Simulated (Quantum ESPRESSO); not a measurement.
# Energy and gap at +3 % biaxial strain: 1T-SbSeI, 1 layer

Method. Quantum ESPRESSO 7.5 driven by ASE, PBE, GBRV ultrasoft, ESM (bc1); atomic heights clamped; cell area 15.065 Å² at zero strain.

```
strain (%)  energy (meV a cell)  gap on the mesh (eV)
        −3                60.14                 1.351
      −1.5                14.31                 1.329
         0                 0.00                 1.304
      +1.5                13.73                 1.275
```

To predict: What are energy and gap at +3 %, and how stiff is the sheet?

**Fit.** About zero, E'' = (14.31 + 13.73 − 2 × 0.00)/1.5² = 12.46 meV per %² and E' = (13.73 − 14.31)/3 = −0.19 meV per %. With E = A K ε², where K = (C11 + C22)/2 + C12 (C11 + C12 for a hexagonal sheet), K = 12.46 × 10/(2 × 15.065) × 16.02 = 66 N/m. The parabola gives E(+3 %) = 0.00 + 3 × (−0.19) + 4.5 × 12.46 = 55.5 meV. Continuing the last slope, the gap is 2 × 1.275 − 1.304 = 1.246 eV.

What the calculation gave: E = 52.4 meV and the gap 1.243 eV. The parabola misses by +3.1 meV, too high, since bonds soften under tension. The gap's line misses by +0.003 eV.

**Limits.** Clamped heights stiffen sheets with several planes. Semilocal gap, no spin-orbit coupling.

Run time: 3.6 min on 4 MPI ranks of Arm Neoverse V1, shared host (Quantum ESPRESSO, whole script of 5 runs, PBE, SbSeI, k-mesh 12×12×1, cutoff 40 Ry).

[Logs are printed without paths, hosts, clocks, repeated set-up lines and the standing remarks that a program may print on its own settings, such as how far it seeks lower states.]
